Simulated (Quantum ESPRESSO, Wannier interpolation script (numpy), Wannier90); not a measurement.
# 1T MoFI monolayer: anomalous Hall and Nernst conductivities from Wannier functions, part 3 of 3

Aim: the intrinsic anomalous Hall and Nernst conductivities of 1T MoFI monolayer, and how far they are converged.

Quantum ESPRESSO and Wannier90; PBE with U = 1 eV on Mo, plane waves, spinors with spin–orbit coupling; Wannier interpolation.

So far. Step 3 (Relaxation): Over 13 geometries the lattice constant goes from 3.628 to 3.668 Å and the thickness between the outer atoms from 2.80 to 2.75 Å; the total force ends at 0.011 eV/Å. Step 4 (Self-consistent run): The run ends ferromagnetic, in the typed pattern.

**11. Berry-phase sums**

Level of this step: Wannier interpolation of PBE+U plane-wave DFT on spinors with spin-orbit coupling, PseudoDojo norm-conserving fully relativistic potentials; rigid bands, intrinsic parts; majority spin along the axis (Wannier interpolation script (numpy)).

Now the model is summed over the zone. Several meshes show the convergence; the finer ones use the symmetry of the state to skip equivalent points.

A script takes Wannier90's subspace and gauge as they are, with no iterations of its own, and reads the exact spin matrices. Pairs of states closer than 0.02 eV are damped in the spin and orbital sums (the key broadening serves the optics alone). Meshes are rounded to multiples of the Wannier mesh, and the results are averaged over the point group, which imposes its zeros and equalities. The cell holds 16.0 Å along the normal, vacuum included. Logs give S/cm of that cell; tables and results give the sheet's conductance, and components with a current or field along the normal have no meaning. The axis is that of the majority spin, which the programs print as a positive magnetization.

berry.in

```
seed = w
model = wannier90
reduce_mesh = true
fermi_energy = 1.19465
temperature = 300
threads = 4
electrons = 20
moments = -0.000 -0.000 1.384  -0.000 0.000 0.041  0.000 -0.000 -0.009
meshes = 52 52 1  108 108 1  164 164 1
outer_window = -23.59 19.53
frozen_window = -23.59 3.14
broadening = 0.1
plane = -0.5 -0.5 -0.0  1 0 0  0 1 0
plane_points = 61
node_window = 0.2
node_mesh = 14
filled_bands = 20
```

Run with:

```sh
$ python berry.py berry.in
```

Output:

```text
Wannier interpolation of Berry-phase quantities

 bands 94, functions 28, k-points 16 (4 4 1), neighbours 8
 states in the outer window: 85 to 93; frozen: 25 to 27
 subspace: Omega_I = 29.2742 A^2 [...]; least singular value of the projections 1.84e-01; [...]; share on the trial orbitals 0.9228
 total spread 39.8787 A^2
   n      centre (A)                     spread (A^2)
   1    0.0000    0.0000    9.1799     2.3960
   2    0.0000    0.0000    9.2306     2.5958
   3    0.0000    0.0000    8.1510     1.2883
   4    0.0000    0.0000    8.0729     1.7038
   5    0.0000    0.0364    8.1359     1.4599
   6    0.0000    0.0392    8.1268     1.5218
[...]
sums are averaged over 6 operations of the point group (3 with time reversal)
 Fermi level of the model for 20 electrons at 300 K: 1.1462 eV (-48 meV from the typed one)
 model ready after 1 s

 anomalous Hall conductivity at the Fermi level (S/cm)
   mesh            T = 0: yz          zx          xy    |  T: yz          zx          xy       seconds   points summed
   52   52    1          0.0         0.0      -111.1  |         0.0         0.0      -114.6       1.3      2704
  108  108    1          0.0         0.0      -113.3  |         0.0         0.0      -115.0       1.0      2176
  164  164    1          0.0         0.0      -111.4  |         0.0         0.0      -114.8       2.2      4816
 mesh 52 52 1: spin Hall z:xy x:yz y:zx     -57.9      -1.5      -2.1; orbital     222.8     -93.8    -158.5; Nernst   0.000   0.000  -0.445
 mesh 108 108 1: spin Hall z:xy x:yz y:zx     -58.1      -1.5      -2.1; orbital     222.9     -93.8    -158.9; Nernst   0.000   0.000  -0.445
 mesh 164 164 1: spin Hall z:xy x:yz y:zx     -58.0      -1.5      -2.1; orbital     222.9     -93.8    -158.7; Nernst   0.000   0.000  -0.444
 largest part removed by the averaging on the shifted mesh 52 52 1 (noise of model and mesh): ahc 0, shc 0, ohc 0

 at the Fermi level, T = 300 K: states below 20.000, density of states 0.782 /eV a cell
 anomalous Nernst conductivity yz zx xy (A/(m K)):     0.000     0.000    -0.444
 plasma energies xx yy zz (eV):    0.865    0.865    0.000
 spin moment of the model (muB):    0.000    0.000    2.008
 orbital moment about the atoms (muB):   0.0000   0.0000   0.0602
 spin Hall conductivity ((hbar/e) S/cm); rows current, columns field
   x         4.9        0.0        0.0
             0.0       -4.9       -1.5
             0.0        2.1        0.0
   y         0.0       -4.9        1.5
            -4.9        0.0        0.0
            -2.1        0.0        0.0
   z         0.0      -58.0        0.0
            58.0        0.0        0.0
             0.0        0.0        0.0
 orbital (atom-centred) Hall conductivity ((hbar/e) S/cm); rows current, columns field
   x       130.0        0.0        0.0
             0.0     -130.0      -93.8
             0.0      158.7        0.0
   y         0.0     -130.0       93.8
          -130.0        0.0        0.0
          -158.7        0.0        0.0
   z         0.0      222.9        0.0
          -222.9        0.0        0.0
             0.0        0.0        0.0
 Berry curvature dipole D_ab:   0.0000  -0.0008   0.0000   0.0008   0.0000   0.0000   0.0000   0.0000   0.0000

[...]
curvature map on 61 x 61 points: largest |Omega| x y z (A^2)        1.6        1.5       40.5

 touching points of neighbouring bands within 0.2 eV: 0 found (0 s; the search isn't exhaustive)
    k (fractional)              lower band  E-EF (eV)  Chern number

 hybrid Wannier centres of the lowest 20 bands of the model
   normal  place   least direct gap (eV)   Chern number
   b3      0.0          0.010      not separated

 done after 9 s
```

Elapsed: 10 s, on 4 threads of Arm Neoverse V1, shared host; peak memory 0.14 GiB; 24 s of CPU time.

Counting electrons on the dense mesh moves the Fermi energy by -48 meV from the typed one; the mesh and smearing of the self-consistent run and the miss of the model all enter. All sums of the script use the moved value.

The model follows the run's bands within 1.5 eV of the Fermi energy to 29 meV r.m.s. and 168 meV at worst, inside the 50 and 400 meV that were set as limits.

On the meshes from coarse to fine the Hall conductance at 300 K reads -0.472, -0.474 and -0.473 e²/h. The last step changes it by under 1 %, so at the Fermi energy the sum has settled for this model.

On the meshes from coarse to fine the spin Hall component z:xy at 300 K reads -0.239, -0.239 and -0.239 (hbar/e) e²/h. The last step changes it by under 1 %, so at the Fermi energy the sum has settled for this model.

Table of hybrid Wannier centre by k along the second vector; 7 of 20 lines; values in fraction of the first vector:

| k along the second vector | 1 | 2 | 3 | 4 | 5 | 6 | 7 |
| --- | --- | --- | --- | --- | --- | --- | --- |
| 0.00 | 0 | 0.007 | 0.047 | 0.313 | 0.318 | 0.328 | 0.329 |
| 0.05 | 0 | 0.008 | 0.313 | 0.319 | 0.327 | 0.328 | 0.331 |
| 0.10 | 0 | 0.007 | 0.313 | 0.319 | 0.326 | 0.329 | 0.331 |
| 0.15 | 0 | 0.00600 | 0.314 | 0.319 | 0.326 | 0.329 | 0.331 |
| 0.20 | 0 | 0.004 | 0.315 | 0.318 | 0.327 | 0.329 | 0.332 |
| 0.25 | 0 | 0.003 | 0.317 | 0.318 | 0.328 | 0.329 | 0.333 |
| 0.30 | 0 | 0.003 | 0.319 | 0.32 | 0.328 | 0.328 | 0.334 |
| 0.35 | 0.00400 | 0.321 | 0.322 | 0.327 | 0.329 | 0.335 | 0.335 |
| 0.40 | 0.006 | 0.322 | 0.324 | 0.326 | 0.328 | 0.335 | 0.336 |
| 0.45 | 0.007 | 0.323 | 0.325 | 0.326 | 0.328 | 0.336 | 0.337 |
| 0.50 | 0.007 | 0.324 | 0.325 | 0.326 | 0.327 | 0.336 | 0.337 |
| 0.55 | 0.007 | 0.323 | 0.325 | 0.326 | 0.328 | 0.336 | 0.337 |
| 0.60 | 0.00600 | 0.322 | 0.324 | 0.326 | 0.328 | 0.336 | 0.336 |
| 0.65 | 0.004 | 0.273 | 0.321 | 0.325 | 0.327 | 0.333 | 0.335 |
| 0.70 | 0.002 | 0.319 | 0.32 | 0.327 | 0.328 | 0.334 | 0.334 |
| 0.75 | 0.002 | 0.317 | 0.318 | 0.327 | 0.328 | 0.333 | 0.333 |
| 0.80 | 0 | 0.003 | 0.315 | 0.318 | 0.326 | 0.328 | 0.332 |
| 0.85 | 0 | 0.00500 | 0.314 | 0.318 | 0.324 | 0.328 | 0.331 |
| 0.90 | 0 | 0.006 | 0.312 | 0.315 | 0.319 | 0.328 | 0.331 |
| 0.95 | 0 | 0.007 | 0.176 | 0.313 | 0.318 | 0.328 | 0.33 |
| 1.00 | 0 | 0.007 | 0.047 | 0.313 | 0.318 | 0.328 | 0.329 |

The lowest 20 bands of the model come within 9.7 meV of the next, too close against the model's miss for its index to be trusted.

T = 300 K, mesh [164, 164, 1]. Anomalous Hall conductivity, xy against shift of the Fermi energy, zero at the neutral filling:

| shift of the Fermi energy (eV) | anomalous Hall conductivity, xy (e²/h) |
| --- | --- |
| -1.50 | 0.266 |
| -1.40 | 0.309 |
| -1.30 | 0.434 |
| -1.20 | 0.7 |
| -1.10 | 0.755 |
| -1.00 | 0.229 |
| -0.90 | 0.001 |
| -0.80 | 0 |
| -0.65 | -0.01 |
| -0.55 | -0.014 |
| -0.45 | -0.02 |
| -0.35 | -0.057 |
| -0.25 | -0.437 |
| -0.15 | -0.781 |
| -0.05 | -0.613 |
| 0.00 | -0.473 |
| 0.05 | -0.36 |
| 0.15 | -0.303 |
| 0.25 | -0.315 |
| 0.35 | -0.517 |
| 0.45 | -1.13 |
| 0.55 | -1.54 |
| 0.65 | -0.536 |
| 0.80 | -0.822 |
| 0.90 | -1.02 |
| 1.00 | -0.84 |
| 1.10 | -1.12 |
| 1.20 | -1.31 |
| 1.30 | -0.506 |
| 1.40 | -0.36 |
| 1.50 | 0.555 |

T = 300 K, mesh [164, 164, 1]. Spin Hall conductivity, z:xy against shift of the Fermi energy, zero at the neutral filling:

| shift of the Fermi energy (eV) | spin Hall conductivity, z:xy ((hbar/e) e²/h) |
| --- | --- |
| -1.50 | -0.105 |
| -1.40 | -0.136 |
| -1.35 | -0.164 |
| -1.25 | -0.257 |
| -1.20 | -0.332 |
| -1.10 | -0.361 |
| -1.00 | -0.11 |
| -0.95 | -0.016 |
| -0.85 | -0.004 |
| -0.75 | -0.004 |
| -0.70 | -0.005 |
| -0.60 | -0.006 |
| -0.55 | -0.007 |
| -0.45 | -0.011 |
| -0.35 | -0.031 |
| -0.30 | -0.09 |
| -0.20 | -0.335 |
| -0.10 | -0.381 |
| -0.05 | -0.311 |
| 0.00 | -0.239 |
| 0.05 | -0.18 |
| 0.10 | -0.14 |
| 0.20 | -0.15 |
| 0.30 | -0.158 |
| 0.35 | -0.224 |
| 0.45 | -0.44 |
| 0.55 | -0.529 |
| 0.60 | -0.499 |
| 0.70 | -0.362 |
| 0.75 | -0.274 |
| 0.85 | -0.841 |
| 0.95 | -1.18 |
| 1.00 | -0.898 |
| 1.10 | -0.369 |
| 1.20 | 0.296 |
| 1.25 | 0.268 |
| 1.35 | 0.215 |
| 1.40 | 0.344 |
| 1.50 | 0.254 |

Sign(Ω) log10(1 + |Ω|/Å²), Ω along z of the filled states over k along [1.0, 0.0, 0.0] and k along [0.0, 1.0, 0.0].

Ten even steps from '_' (-0.96) to '@' (1.53), each cell a mean:
```
------------::::::::--------------======++++++++++======----
----------------==----------------==========================
======----------++++==----------==============----==========
========--------==##**==--------==============--::::--======
++==========----==**%%**==----==========++++==----::--==++++
++++++++======--==++%%@@**============++++++++++========++++
++++++++++==------==**@@@@**==----====++++++++++++======++++
==++++++++--::..::--++######++--::....--==++++++============
============::______::**--::++++..____..--==================
==============::..__..**++::::++++..__..--==================
------========------==**++--..::==++==----==========--------
----------------====++##==::....::::++**++====--------------
----------------==++##%%++::::====--::++%%##++==------------
----------------==**%%@@@@%%******++**##%%@@@@##++----------
----------------++##%%%%##**++==..__::==++**##%%##**==------
::----------::--==++++++======--::____..--======++++++==--::
------------------------------==--::__..--==--------------::
::----------------::----------======--::--======----------::
------------------------------====================----------
--------------------------------======++++++++======--------
--------------------------------======++++++++++======------
----------------::----------------======++++++++========----
```
Columns: k along [1.0, 0.0, 0.0] from -0.5 to 0.5; rows upwards: k along [0.0, 1.0, 0.0] from -0.5 to 0.5.

**12. Spin Hall conductivity by postw90**

postw90 gives one component by its own formula, as a check of size and sign.

w.win

```
(the same file with)
berry = true
berry_task = shc
shc_method = qiao
berry_kmesh = 48 48 1
shc_alpha = 1
shc_beta = 2
shc_gamma = 3
kubo_adpt_smr = false
kubo_smr_fixed_en_width = 0.1
fermi_energy_min = 0.1946
fermi_energy_max = 2.1946
fermi_energy_step = 0.1
```

Run with:

```sh
$ OMP_NUM_THREADS=1 mpirun -n 4 postw90.x w > shc.out
```

Output:

```text
[excerpt: banners, tables of k-points and intermediate centres left out]
                                    SYSTEM
                                    ------
                              Lattice Vectors (Ang)
                    a_1     3.667712   0.000000   0.000000
                    a_2    -1.833856   3.176332   0.000000
                    a_3     0.000000   0.000000  15.960000
                   Unit Cell Volume:     185.93197  (Ang^3)
                        Reciprocal-Space Vectors (Ang^-1)
                    b_1     1.713107   0.989063  -0.000000
                    b_2     0.000000   1.978126   0.000000
                    b_3     0.000000  -0.000000   0.393683
 *----------------------------------------------------------------------------*
 |   Site       Fractional Coordinate          Cartesian Coordinate (Ang)     |
 +----------------------------------------------------------------------------+
 | mo   1   0.00000   0.00000   0.51469   |    0.00000   0.00000   8.21441    |
 | f    1   0.33333   0.66667   0.57867   |   -0.00000   2.11755   9.23551    |
 | i    1   0.66667   0.33333   0.40665   |    1.83386   1.05878   6.49008    |
 *----------------------------------------------------------------------------*
 *-------------------------------- POSTW90 -----------------------------------*
 |  Number of Wannier Functions               :                28             |
 |  Number of electrons per state             :                 1             |
 |  Scissor shift applied to conduction bands :             0.000             |
 |  Number of valence bands                   :       not defined             |
 |  Fermi energy     :      21 steps from    0.195 to    2.195 eV             |
 |  Output verbosity (1=low, 5=high)          :                 1             |
[... cut ...]
 | Completeness relation is fully satisfied [Eq. (B1), PRB 56, 12847 (1997)]  |
 +----------------------------------------------------------------------------+
 |                  b_k Vectors (Ang^-1) and Weights (Ang^2)                  |
 |                  ----------------------------------------                  |
 |            No.         b_k(x)      b_k(y)      b_k(z)        w_b           |
 |            ---        --------------------------------     --------        |
 +----------------------------------------------------------------------------+
 |                           b_k Directions (Ang^-1)                          |
 |                           -----------------------                          |
 |            No.           x           y           z                         |
 |            ---        --------------------------------                     |
 +----------------------------------------------------------------------------+
 Reading restart information from file w.chk :
 written on   at 00:03:12 ... done
 Reading overlaps from w.mmn in get_AA_R
 Computed and read Wannier centres different. This can happen for guiding_centres=T
 Reading spin matrices from w.spn in get_SS_R : Created
 Reading spin matrices from w.spn in get_SHC_R : Created
 Reading overlaps from w.mmn in get_SHC_R
 Properties calculated in module  b e r r y
   * Spin Hall Conductivity
     Qiao's SHC (Phys.Rev.B 98.214402)
     Fermi energy scan
 Calculation started
   k-points       wall      diff
 Interpolation grid: 48 48 1
 Using fixed smearing
       fixed smearing width    0.100 eV
 Output data files related to Spin Hall conductivity:
   * w-shc-fermiscan.dat
 All done: postw90 exiting
```

T = 0 K, mesh [48, 48, 1]. The spin Hall conductivity, z:xy by shift of the Fermi energy, zero at the Fermi energy typed for the model:

| shift of the Fermi energy (eV) | spin Hall conductivity, z:xy ((hbar/e) e²/h) |
| --- | --- |
| -1.000 | 0.015 |
| -0.900 | -0.005 |
| -0.800 | -0.003 |
| -0.700 | -0.003 |
| -0.600 | -0.006 |
| -0.500 | -0.009 |
| -0.400 | -0.014 |
| -0.300 | -0.233 |
| -0.200 | -0.36 |
| -0.100 | -0.261 |
| 0.000 | -0.142 |
| 0.100 | -0.1 |
| 0.200 | -0.099 |
| 0.300 | -0.158 |
| 0.400 | -0.341 |
| 0.500 | -0.343 |
| 0.600 | -0.351 |
| 0.700 | -0.151 |
| 0.800 | -0.562 |
| 0.900 | -0.601 |
| 1.000 | -0.312 |

The scan is centred on the Fermi energy typed for the model. At zero temperature and on this coarse mesh it is a rough check: at zero shift it gives -0.142 against -0.239 from the script's dense sum, whose Fermi energy is moved by -48 meV.

**13. By hand**

The log gives -114.8 S/cm for a cell 15.96 Å high. A sheet's conductance is that value times the height: -114.8 S/cm × 15.96×10⁻⁸ cm = -1.832×10⁻⁵ S. One quantum is e²/h = 3.874×10⁻⁵ S, so the sheet carries -0.473 e²/h, whatever the vacuum.

**14. Results**

| Item | Value |
| --- | --- |
| state | ferromagnetic |
| anomalous Hall conductivity at 300 K, σ_xy | -0.473 e²/h |
| anomalous Nernst conductivity at 300 K | -0.71 nA/K, in doubt |
| spin Hall conductivity z:xy (spin:current,field) at 300 K | -0.239 (hbar/e) e²/h |
| Wannier functions | 28, miss along the path 29 meV r.m.s. near the Fermi energy |

What this shows: At 300 K the intrinsic Hall conductivity of the sheet is -0.473 e²/h. The spin Hall conductivity z:xy is -0.239 (hbar/e) e²/h. In doubt: the Nernst value (not checked against a second model). A shift of the Fermi energy by ±0.1 eV moves the largest component between -0.751 and -0.288 e²/h, so doping, disorder or another functional can change it much. The curvature on the map reaches about 41 Å². In the results only the spin Hall component with the spin along the moments is given; where spin–orbit splittings are small, it also hangs on the damping of close pairs (0.02 eV here). Only the intrinsic part is computed; wherever there are carriers, scattering adds side-jump and skew parts of either sign. The typed magnetic state was kept; it was not shown to be the lowest, and a real sample may order otherwise.

[Logs and program files are shortened in this print: banners, set-up blocks, solver, clock and traceback lines can be left out without a mark of their own.]

[Logs are printed without paths, hosts, clocks, repeated set-up lines and the standing remarks that a program may print on its own settings, such as how far it seeks lower states.]

[Hosts, paths, dates, database ids (printed as entryN), source tags and the programs' standing remarks are cut or masked in the printed files.]

[Where a cell is said to come from a database of computed structures, the database is the Materials Project.]

[Lattice constants of own cells that a recipe calls measured were typed without a cited source.]

[This study's Quantum ESPRESSO runs used version 7.5.]
